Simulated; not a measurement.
**Cl-GeGe-Cl chair monolayer in a perpendicular field**

Aim: how the Cl-GeGe-Cl chair monolayer screens a field along its normal, and what the field does to its bands. A positive field points along +c.

Program: an electronic-structure code. Level of theory: plane-wave DFT, PBE-D3(BJ), built-in PAW (set soft_1); PAW set soft_1, in the first sound run; inputs show where later runs differ. Results are calculated unless marked as measured.

## (1) The structure

The cell holds 4 atoms: 2 Cl and 2 Ge. Its edges and angles: a = 3.960 Å, b = 3.960 Å, c = 41.440 Å, α = 90.0°, β = 90.0°, γ = 120.0°. Vacuum lies along c.

## (2) Relaxing the slab

The starting cell is a guess, so the in-plane lattice and the atoms are relaxed first, with the slab cut off from its images along the normal.

Contents of input.yaml:

```yaml
crystal:
  lattice:
    - [3.96, 0.0, 0.0]
    - [-1.98, 3.429460599, 0.0]
    - [0.0, 0.0, 41.4399999986]
  atoms:
    - { symbol: Cl, position: [0.6666666667, 0.3333333333, 0.4367760618] }
    - { symbol: Ge, position: [0.6666666667, 0.3333333333, 0.4903474903] }
    - { symbol: Ge, position: [0.3333333333, 0.6666666667, 0.5096525097] }
    - { symbol: Cl, position: [0.3333333333, 0.6666666667, 0.5632239382] }
  periodic: [true, true, false]
kpoints:
  mp_grid: { grid: [12, 12, 1] }
hamiltonian:
  xc: pbe
  dispersion: d3bj
  pseudopotentials: { kind: paw, paw: { folder: soft_1 } }
scf:
  occupations: { method: fermi_dirac, width: 0.05 }
  convergence: { dr2_threshold: 1.0e-09 }
relax:
  f_tol: 0.004
  max_steps: 90
  cell: {}
output:
  write_potential: true
  write_density: true
  volumetric_format: npy
```

The run is started by

```sh
$ dft run input.yaml --threads 4 --pin off --max-ram 6144MiB --backend cpu --events-out ev --progress --plain --runs-dir out
```

Numbers of over 12 decimals in the logs are rounded to 6 here.

Log:

```text
Warning: relax.cell: scf.convergence.dr2_threshold = 1e-9 eV is looser than the 1.72222566717e-10 eV advised for a relaxation that steers and ends on the stress (1e-10 eV for each atom of the cell: 4, times the square of relax.cell.stress_2d_tol = 0.05 N/m over 15.2 Å (the atoms' height at the walk's start and 5 Å past either face), 3.281e-2 GPa, over a crystal's default 0.05). What an SCF threshold leaves in a stress goes as its square root, and in the free energy as the threshold itself, and one threshold admits the most on a small cell: [figures from the program's tests cut] Set scf.convergence.dr2_threshold to 1.72222566717e-10 eV or tighter. [rest of the remark cut]
Engine: dft, aarch64-unknown-linux-gnu
Pseudopotentials: kind: paw
Pseudopotential: Cl, paw, valence charge 7, recommended cutoff 420 eV (normal), soft_1/Cl.paw
Pseudopotential: Ge, paw, valence charge 14, recommended cutoff 420 eV (normal), soft_1/Ge.paw
Functional definition: PBE
  parameter kappa = 0.804
  parameter beta = 0.066725
  exchange = pbe_x(kappa = kappa, mu = beta*pi^2/3)
  correlation = pbe_c(beta = beta)
Crystal: 4 atoms, lattice volume = 562.783 Å³
Basis set: ecut = 420 eV, 11119 PW (Γ), exchange–correlation on 54×54×576 points (8 copies of the dense FFT grid, shifted against one another)
Bands: 26, of which v1, the nominal top of the filled ones, is band 21 counted from 1 (20 counted from 0)
Symmetry: 12 space group operations
Space group: P-3m1 (ITA 164), of the structure as read, at distance tolerance 8.3e-5 Å
k-points: 19 of 144
Non-local potential: Cl, projectors of the file, l = 0: 2, l = 1: 2, l = 2: 1
Non-local potential: Ge, projectors of the file, l = 0: 2, l = 1: 2, l = 2: 3, l = 3: 1
PAW form: soft (Blöchl's): semilocal exchange-correlation on the pseudo side does not see the compensation charge
PAW one-centre angular grid: Cl, 110 points (default); XC on 64 Gauss nodes
PAW one-centre angular grid: Ge, 590 points (default); XC on 64 Gauss nodes
Initial density: superposition of atomic densities (neutral atoms: chi_scale 0, normalization atom)
Initial wavefunctions: pseudopotential atomic-orbital guess
Functional: x = pbe(κ = 0.804, μ = 0.219515), c = pbe(β = 0.066725)
SCF iter   1: F=—  HF=-10751.927294 eV  |F-HF|=—  |Δ(HF+E_count)|=         —  Δρ=1.53e-2  dr2=1.42e0  ethr=3.10e-3  ⟨swp⟩=13.1  Hψ=3489  notcnv=0
preconditioner: auto → Resta (q_TF=auto, 1.770 Å⁻¹)  ε∞=1.5  [insulator: Δε(μ)=0.892 eV  Ē_g=10.738 eV  σ=0.050 eV  W_gap=1.00  n_scr=22 (ndim 8)  ℏωp=7.3 eV  f_vac=0.791  D(μ)=0.00/eV (n_scr^D=0)  ε∞_Penn≈1.5  vacuum switching on, ρ_ref=8.4e-3 e/Å³]
SCF iter   2: F=—  HF=-10751.677460 eV  |F-HF|=—  |Δ(HF+E_count)|=   2.50e-1  Δρ=7.87e-3  dr2=3.41e-1  ethr=3.10e-3  ⟨swp⟩=3.9  Hψ=970  notcnv=0  defer=8
SCF iter   3: F=—  HF=-10751.651244 eV  |F-HF|=—  |Δ(HF+E_count)|=   2.62e-2  Δρ=3.61e-3  dr2=9.85e-2  ethr=8.12e-4  ⟨swp⟩=4.4  Hψ=1169  notcnv=0  defer=9
SCF iter   4: F=—  HF=-10751.640874 eV  |F-HF|=—  |Δ(HF+E_count)|=   1.04e-2  Δρ=6.85e-4  dr2=1.68e-3  ethr=2.35e-4  ⟨swp⟩=4.1  Hψ=941  notcnv=0  defer=9
SCF iter   5: F=—  HF=-10751.641928 eV  |F-HF|=—  |Δ(HF+E_count)|=   1.05e-3  Δρ=1.65e-4  dr2=1.12e-4  ethr=4.01e-6  ⟨swp⟩=3.2  Hψ=1010  notcnv=0  defer=9
SCF iter   6: F=—  HF=-10751.642002 eV  |F-HF|=—  |Δ(HF+E_count)|=   7.34e-5  Δρ=5.33e-5  dr2=2.86e-5  ethr=2.67e-7  ⟨swp⟩=3.0  Hψ=1009  notcnv=0  defer=9
SCF iter   7: F=—  HF=-10751.641972 eV  |F-HF|=—  |Δ(HF+E_count)|=   2.96e-5  Δρ=1.35e-5  dr2=1.53e-6  ethr=6.80e-8  ⟨swp⟩=2.8  Hψ=938  notcnv=0  defer=9
SCF iter   8: F=—  HF=-10751.642047 eV  |F-HF|=—  |Δ(HF+E_count)|=   7.46e-5  Δρ=6.99e-6  dr2=4.91e-7  ethr=3.65e-9  ⟨swp⟩=3.1  Hψ=1083  notcnv=0  defer=9
SCF iter   9: F=—  HF=-10751.642047 eV  |F-HF|=—  |Δ(HF+E_count)|=   9.58e-8  Δρ=1.64e-6  dr2=2.69e-8  ethr=1.17e-9  ⟨swp⟩=3.9  Hψ=1105  notcnv=0  defer=9
SCF iter  10: F=—  HF=-10751.642047 eV  |F-HF|=—  |Δ(HF+E_count)|=   2.22e-9  Δρ=4.47e-7  dr2=1.48e-9  ethr=6.40e-11  ⟨swp⟩=3.5  Hψ=1075  notcnv=0  defer=9
SCF iter  11: F=-10751.642047 eV  HF=-10751.642047 eV  |F-HF|=2.18e-11  |Δ(HF+E_count)|=  1.55e-10  Δρ=5.95e-8  dr2=2.09e-11  ethr=2.38e-12  ⟨swp⟩=10.7  Hψ=3480  notcnv=0
SCF 1 converged in 11 iterations: F = -10751.642047 eV  dr2 = 2.09e-11
  greatest PAW one-centre occupation: 0.998 electrons in one spin orbital (limit 2), on the Ge atom at site 2 (counted from 0), in its partial waves of l = 2
relax step   1: F+E_penalty+E_count = -10751.64204681 eV  Δ(F+E_penalty+E_count) = +0.000e0 eV  max|allowed force component| = 7.345e-1 eV/Å  Δτ_max = 0.0000 Å  P = +2.683 N/m  Ω = 562.783 Å³  fix = [c, alpha, beta]  reactions: c +0.000 N/m  (11 SCF iters, accepted)
Crystal: 4 atoms, lattice volume = 594.598 Å³
Basis set: ecut = 420 eV, 11587 PW (Γ), exchange–correlation on 54×54×576 points (8 copies of the dense FFT grid, shifted against one another)
Initial density: handed on by an earlier stage of this run
Initial wavefunctions: those handed on with the density
iter 1 solved again at ethr=1.53e-4 eV; its pass at ethr=3.10e-3 eV (dr2=6.41e-2 eV) is discarded
SCF iter   1: F=—  HF=-10751.771921 eV  |F-HF|=—  |Δ(HF+E_count)|=         —  Δρ=4.31e-3  dr2=6.56e-2  ethr=1.53e-4  ⟨swp⟩=2.7  Hψ=3752  notcnv=0
preconditioner: auto → Resta (q_TF=auto, 1.754 Å⁻¹)  ε∞=1.5  [insulator: Δε(μ)=0.410 eV  Ē_g=10.458 eV  σ=0.050 eV  W_gap=0.96  n_scr=22 (ndim 8)  ℏωp=7.1 eV  f_vac=0.802  D(μ)=0.01/eV (n_scr^D=0)  ε∞_Penn≈1.5  vacuum switching on, ρ_ref=7.9e-3 e/Å³]
SCF iter   2: F=—  HF=-10751.756266 eV  |F-HF|=—  |Δ(HF+E_count)|=   1.57e-2  Δρ=1.93e-3  dr2=9.45e-3  ethr=1.53e-4  ⟨swp⟩=3.1  Hψ=809  notcnv=0
SCF iter   3: F=—  HF=-10751.756127 eV  |F-HF|=—  |Δ(HF+E_count)|=   1.38e-4  Δρ=5.31e-4  dr2=9.57e-4  ethr=2.25e-5  ⟨swp⟩=2.4  Hψ=757  notcnv=0
SCF iter   4: F=—  HF=-10751.756263 eV  |F-HF|=—  |Δ(HF+E_count)|=   1.36e-4  Δρ=1.48e-4  dr2=3.11e-4  ethr=2.28e-6  ⟨swp⟩=3.4  Hψ=1060  notcnv=0
SCF iter   5: F=—  HF=-10751.756193 eV  |F-HF|=—  |Δ(HF+E_count)|=   6.99e-5  Δρ=5.10e-5  dr2=1.19e-5  ethr=7.40e-7  ⟨swp⟩=3.2  Hψ=866  notcnv=0
SCF iter   6: F=—  HF=-10751.756150 eV  |F-HF|=—  |Δ(HF+E_count)|=   4.34e-5  Δρ=9.73e-6  dr2=2.84e-7  ethr=2.83e-8  ⟨swp⟩=2.6  Hψ=750  notcnv=0
SCF iter   7: F=—  HF=-10751.756225 eV  |F-HF|=—  |Δ(HF+E_count)|=   7.54e-5  Δρ=2.52e-6  dr2=2.51e-8  ethr=6.77e-10  ⟨swp⟩=2.9  Hψ=996  notcnv=0
SCF iter   8: F=—  HF=-10751.756225 eV  |F-HF|=—  |Δ(HF+E_count)|=   3.22e-9  Δρ=6.41e-7  dr2=2.27e-9  ethr=5.99e-11  ⟨swp⟩=2.9  Hψ=979  notcnv=0
[...]
SCF iter   3: F=—  HF=-10751.786981 eV  |F-HF|=—  |Δ(HF+E_count)|=   1.58e-3  Δρ=4.00e-4  dr2=3.19e-3  ethr=1.95e-5  ⟨swp⟩=3.0  Hψ=956  notcnv=0
SCF iter   4: F=—  HF=-10751.786286 eV  |F-HF|=—  |Δ(HF+E_count)|=   6.95e-4  Δρ=1.37e-4  dr2=2.40e-4  ethr=7.59e-6  ⟨swp⟩=2.5  Hψ=653  notcnv=0
SCF iter   5: F=—  HF=-10751.786196 eV  |F-HF|=—  |Δ(HF+E_count)|=   8.94e-5  Δρ=3.74e-5  dr2=1.88e-5  ethr=5.72e-7  ⟨swp⟩=3.4  Hψ=880  notcnv=0
SCF iter   6: F=—  HF=-10751.786101 eV  |F-HF|=—  |Δ(HF+E_count)|=   9.57e-5  Δρ=6.39e-6  dr2=2.56e-7  ethr=4.48e-8  ⟨swp⟩=3.5  Hψ=939  notcnv=0
SCF iter   7: F=—  HF=-10751.786172 eV  |F-HF|=—  |Δ(HF+E_count)|=   7.12e-5  Δρ=7.55e-7  dr2=2.74e-9  ethr=6.11e-10  ⟨swp⟩=3.3  Hψ=1018  notcnv=0
SCF iter   8: F=-10751.786172 eV  HF=-10751.786172 eV  |F-HF|=9.90e-10  |Δ(HF+E_count)|=   1.43e-8  Δρ=1.50e-7  dr2=9.29e-11  ethr=2.38e-12  ⟨swp⟩=11.7  Hψ=3960  notcnv=0
SCF 3 converged in 8 iterations: F = -10751.786172 eV  dr2 = 9.29e-11
relax step   3: F+E_penalty+E_count = -10751.78617179 eV  Δ(F+E_penalty+E_count) = -2.995e-2 eV  max|allowed force component| = 2.437e-1 eV/Å  Δτ_max = 0.0413 Å  P = -0.193 N/m  Ω = 619.048 Å³  energy of the carried Pulay correction = -1.221e-3 eV  fix = [c, alpha, beta]  reactions: c -0.000 N/m  (8 SCF iters, accepted)
[...]
relax step   4: F+E_penalty+E_count = -10751.78968953 eV  Δ(F+E_penalty+E_count) = -3.518e-3 eV  max|allowed force component| = 5.250e-2 eV/Å  Δτ_max = 0.0136 Å  P = +0.010 N/m  Ω = 616.738 Å³  energy of the carried Pulay correction = -1.173e-3 eV  fix = [c, alpha, beta]  reactions: c +0.000 N/m  (7 SCF iters, accepted)
[...]
relax step   5: F+E_penalty+E_count = -10751.78982845 eV  Δ(F+E_penalty+E_count) = -1.389e-4 eV  max|allowed force component| = 3.372e-4 eV/Å  Δτ_max = 0.0030 Å  P = +0.006 N/m  Ω = 617.492 Å³  energy of the carried Pulay correction = -1.188e-3 eV  fix = [c, alpha, beta]  reactions: c +0.000 N/m  (6 SCF iters, accepted)
Basis set: ecut = 420 eV, 11893 PW (Γ), exchange–correlation on 60×60×576 points (8 copies of the dense FFT grid, shifted against one another)
Initial wavefunctions: pseudopotential atomic-orbital guess (no wavefunctions were taken with the density)
iter 1 solved again at ethr=2.20e-6 eV; its pass at ethr=3.10e-3 eV (dr2=9.23e-4 eV) is discarded
SCF iter   1: F=—  HF=-10751.789839 eV  |F-HF|=—  |Δ(HF+E_count)|=         —  Δρ=8.28e-5  dr2=1.79e-6  ethr=2.20e-6  ⟨swp⟩=4.5  Hψ=5077  notcnv=0
eigensolver tolerance schedule: the retry pair's looser diagonalisation over-reported the residual by 515.82 of it (diagonalisation noise at 0.58 of the residual, at the tolerance the schedule requests for it); recorded, not acted on — ethr = c·dr2/N_el stays at c = 1.0e-1
preconditioner: auto → LDOS  [insulator: Δε(μ)=0.164 eV  Ē_g=10.256 eV  σ=0.050 eV  W_gap=0.64  n_scr=22 (ndim 8)  ℏωp=7.0 eV  f_vac=0.800  D(μ)=0.12/eV (n_scr^D=2)  ε∞_Penn≈1.5  β→1.0]
SCF iter   2: F=—  HF=-10751.791587 eV  |F-HF|=—  |Δ(HF+E_count)|=   1.75e-3  Δρ=8.97e-6  dr2=4.31e-7  ethr=4.25e-9  ⟨swp⟩=4.4  Hψ=1427  notcnv=0
SCF iter   3: F=—  HF=-10751.791580 eV  |F-HF|=—  |Δ(HF+E_count)|=   6.77e-6  Δρ=5.30e-6  dr2=3.80e-7  ethr=1.03e-9  ⟨swp⟩=3.1  Hψ=978  notcnv=0
SCF iter   4: F=—  HF=-10751.791586 eV  |F-HF|=—  |Δ(HF+E_count)|=   5.47e-6  Δρ=1.52e-6  dr2=7.40e-9  ethr=9.04e-10  ⟨swp⟩=2.5  Hψ=910  notcnv=0
SCF iter   5: F=—  HF=-10751.791586 eV  |F-HF|=—  |Δ(HF+E_count)|=   9.17e-7  Δρ=4.34e-7  dr2=2.50e-9  ethr=1.76e-11  ⟨swp⟩=3.1  Hψ=1066  notcnv=0
SCF iter   6: F=-10751.791587 eV  HF=-10751.791586 eV  |F-HF|=2.21e-8  |Δ(HF+E_count)|=   3.22e-8  Δρ=7.90e-8  dr2=5.35e-11  ethr=2.38e-12  ⟨swp⟩=16.4  Hψ=4052  notcnv=0
SCF 6 converged in 6 iterations: F = -10751.791587 eV  dr2 = 5.35e-11
relax step   6: F+E_penalty+E_count = -10751.79158652 eV  Δ(F+E_penalty+E_count) = -1.758e-3 eV  max|allowed force component| = 1.662e-3 eV/Å  Δτ_max = 0.0000 Å  P = +0.021 N/m  Ω = 617.492 Å³  fix = [c, alpha, beta]  reactions: c +0.000 N/m  stress off target by 2.11e-2 N/m on what of the cell is left free  SCF on the basis re-selected at this cell (its energy is not comparable with the rows above)  (6 SCF iters)
basis re-selected at this cell: Δ(F+E_penalty+E_count) = -1.758e-3 eV, ΔP = +0.015 N/m vs the last step (what re-selecting the basis moved, of the pressure what is left beyond the Pulay correction that the steps carried, after the strain that the cell walked since its last selection, with what the two solves' SCF thresholds leave and, on support functions, any second-order correction that the steps lacked; it is no measure of the basis error at this ecutwfc). The dense FFT grid was sized anew with the basis: this SCF ran on 30×30×288 points, the steps before it on 27×27×288, so part of this shift can come from that change (see relax.cell in the input reference). [rest of the remark cut]
WARN: The output density's exchange-correlation potential varies sharply where the density is thin. Do not read a vacuum level from v_tot or v_xc, or from such a field of the output density. On a cell that repeats whose density bears no net charge and no dipole along the vacuum's axis use v_es (v_loc + v_h of the components); under efield.dipole_correction with no amplitude use v_es + v_field, which holds any externa [...]
SCF converged after 6 iterations
Free energy (F): -10751.791587 eV
Harris-Foulkes:  -10751.791586 eV  (|F-HF|=2.21e-8)
Internal energy: -10751.790450 eV  (E = F + TS)
E sigma→0 (E₀):  -10751.791018 eV
Entropy (-TS):   -0.001136 eV (-0.284 meV/atom)
Fermi energy:    -6.059521 eV
--- Per-component energies (eV) ---
  E_band       = -880.763607
  E_kinetic    = 488.402070
  E_local      = -97565.679843  (includes V_loc(G=0)·N_el)
  E_nonlocal   = 498.026852
  E_hartree    = 48323.762420
  E_xc         = -356.590662
  E_vxc        = -360.806300  (∫ρ·V_xc dr)
  E_paw        = -5344.671186  (= ΣΔE_a)
  E_vpaw       = -588.232633  (= ΣTr[D̂ρ^β])
  E_aug_tail   = 0.000237  (compensation charges beyond the density's cutoff)
  E_ewald      = 43205.565574
  E_disp       = -0.605914  (pairwise vdW)
  E_smearing   = -0.001136  (= −TS)
  E_closure    = 0.000000  (closes the sum)
  Σ components = -10751.791587   (vs F -10751.791587, Δ=0.00e0)
--- Forces (eV/Å), atoms counted from 1 ---
  atom   1  Cl    -0.00000000    -0.00000000     0.00166184
  atom   2  Ge    -0.00000000    -0.00000000    -0.00071591
  atom   3  Ge    -0.00000000     0.00000000     0.00071591
  atom   4  Cl     0.00000000     0.00000000    -0.00166184
  max |Σ_I F_I| component: 3.70e-17 eV/Å
--- 2D stress c σ (N/m, compression-positive) ---
        0.021133       0.000000       0.000000
        0.000000       0.021133      -0.000000
        0.000000      -0.000000       0.000000
  P = ½ c Tr σ = 0.0211 N/m
--- Band table (eV; the first three rows and the last of 19) ---
  k-point 0: bands = [... 17 lower, -8.3269, -8.3269, -6.1733, -6.1733, -6.0089, -4.1211, -2.4022, -2.4022, ... 1 higher]
  k-point 1: bands = [... 17 lower, -8.3794, -8.3365, -7.0254, -6.2759, -5.0644, -4.0539, -2.4492, -2.1512, ... 1 higher]
  k-point 2: bands = [... 17 lower, -8.5143, -8.3653, -7.6816, -6.5056, -4.3935, -3.8763, -2.1984, -1.5003, ... 1 higher]
  k-point 18: bands = [... 17 lower, -8.9478, -8.5866, -8.5866, -7.8757, -2.4418, -2.4418, -0.5477, -0.4787, ... 1 higher]
  the weakly bound empty levels are not read free of the cell's end (no_gap_told)
--- Relaxed structure (5 steps of the walk, 5 accepted, 1 SCFs on fresh bases) ---
  F+E_penalty+E_count = -10751.79158652 eV   max|allowed force component| = 1.662e-3 eV/Å   (the final SCF, on the basis selected at the relaxed cell)
  cell:  # Å, volume = 617.4923 Å³
    - [4.148018, 0.0, 0]
    - [-2.074009, 3.592289, 0]
    - [0, 0, 41.4399999986]
  atoms:
    - { symbol: Cl, position: [0.666667, 0.333333, 0.439054] }
    - { symbol: Ge, position: [0.666667, 0.333333, 0.491645] }
    - { symbol: Ge, position: [0.333333, 0.666667, 0.508355] }
    - { symbol: Cl, position: [0.333333, 0.666667, 0.560946] }
```

Run time: 22 s. Hardware: 4 threads of Arm Neoverse V2, shared host; peak memory 1 GiB; 83 s of CPU time.

Step by step:

| step | energy less that of the first step (eV) | largest force component (eV/Å) | volume (Å³) |
| --- | --- | --- | --- |
| 1 | 0.0000 | 0.7345 | 562.78 |
| 2 | -0.1142 | 0.3603 | 594.60 |
| 3 | -0.1441 | 0.2437 | 619.05 |
| 4 | -0.1476 | 0.0525 | 616.74 |
| 5 | -0.1478 | 0.0003 | 617.49 |
| 6* | -0.1495 | 0.0017 | 617.49 |

Relaxation steps marked * repeat the geometry before them on a plane-wave basis chosen anew for their cell, so energy and pressure can jump there.

The run keeps the 12 symmetry operations that it works with, so distortions that break them were not tested.

| cell as run | before | after | change |
| --- | --- | --- | --- |
| a (Å) | 3.960 | 4.148 | +4.7 % |
| b (Å) | 3.960 | 4.148 | +4.7 % |

The atoms that moved most (Å, along periodic axes as changes of fractional coordinates times the final cell, across vacuum about the mean position):

```
atom     dx     dy      dz  length
 Cl1  0.000  0.000   0.094   0.094
 Cl4  0.000  0.000  -0.094   0.094
 Ge3  0.000  0.000  -0.054   0.054
 Ge2  0.000  0.000   0.054   0.054
```

The relaxed structure:

```cif
data_structure
_symmetry_space_group_name_H-M 'P 1'
_symmetry_Int_Tables_number 1
_cell_length_a 4.1480
_cell_length_b 4.1480
_cell_length_c 41.4400
_cell_angle_alpha 90.000
_cell_angle_beta 90.000
_cell_angle_gamma 120.000
_cell_volume 617.49
loop_
_atom_site_label
_atom_site_type_symbol
_atom_site_fract_x
_atom_site_fract_y
_atom_site_fract_z
_atom_site_occupancy
Cl1 Cl 0.66667 0.33333 0.43905 1
Ge2 Ge 0.66667 0.33333 0.49165 1
Ge3 Ge 0.33333 0.66667 0.50835 1
Cl4 Cl 0.33333 0.66667 0.56095 1
```

This step gave:

```
energy at zero smearing : -10751.7910 eV
```

The lattice constant a goes from 3.960 to 4.148 Å.

(Continued in part 2 of 4.)

[Logs are printed without paths, hosts, clocks, repeated set-up lines and the standing remarks that a program may print on its own settings, such as how far it seeks lower states.]

[Hosts, paths, dates, database ids (printed as entryN), source tags and the programs' standing remarks are cut or masked in the printed files.]

[Maps of the electrostatic potential energy from the program leave out the sawtooth potential of an applied field or a dipole correction, so their vacuum need not be flat; planar profiles and work functions include it.]
